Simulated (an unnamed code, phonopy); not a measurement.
# Calculated records

```
ScB (hypothetical, Pm-3m): thermal expansion from first principles
1.0
     2.93299    0.00000    0.00000
     0.00000    2.93299    0.00000
     0.00000    0.00000    2.93299
Sc B
1 1
Direct
  0.50000 0.50000 0.50000
  0.00000 0.00000 0.00000
# method: DFT PBEsol, scalar-relativistic, plane waves, PAW
# program: the unnamed code and phonopy 4.10.0
# settings of one run: cutoff 487.2 eV, 16×16×16 k-mesh, Methfessel-Paxton occupations, smearing width 0.2 eV, highest temperature 1200 K, 4×4×4 q-mesh
# cost: 9 runs, 63 min in all on 4 threads of Arm Neoverse V1, shared host (the runs of this entry)
# notes: The structure was built from a prototype and need not be the compound’s stable phase. The program’s warnings: thermal expansion settings. C_P at room temperature is 85 % of the classical 3R an atom, so the stiffest modes are still partly frozen out. In this metal the study includes the electrons’ free energy, which adds a term that grows with temperature, so the heat capacities need not level off at 3R.
# settings of these figures: PBEsol, 487.2 eV, k 16×16×16, q 4×4×4
# volume expansion coefficient at 298 K: 31.51 1e-6/K
# C_P at 298 K: 21.10 J/mol-atom/K
# entropy at 298 K: 21.59 J/mol-atom/K
# isothermal bulk modulus at 298 K: 123.3 GPa
# Grüneisen parameter at 298 K: 1.437
# volume at 298 K: 12.79 Å³/atom
# principal linear expansion coefficients at 298 K: 10.5, 10.5, 10.5 1e-6/K
```

[Logs are printed without paths, hosts, clocks, repeated set-up lines and the standing remarks that a program may print on its own settings, such as how far it seeks lower states.]

[Hosts, paths, dates, database ids (printed as entryN), source tags and the programs' standing remarks are cut or masked in the printed files.]

[A step with changed settings may run another functional than the one named; its input shows which.]
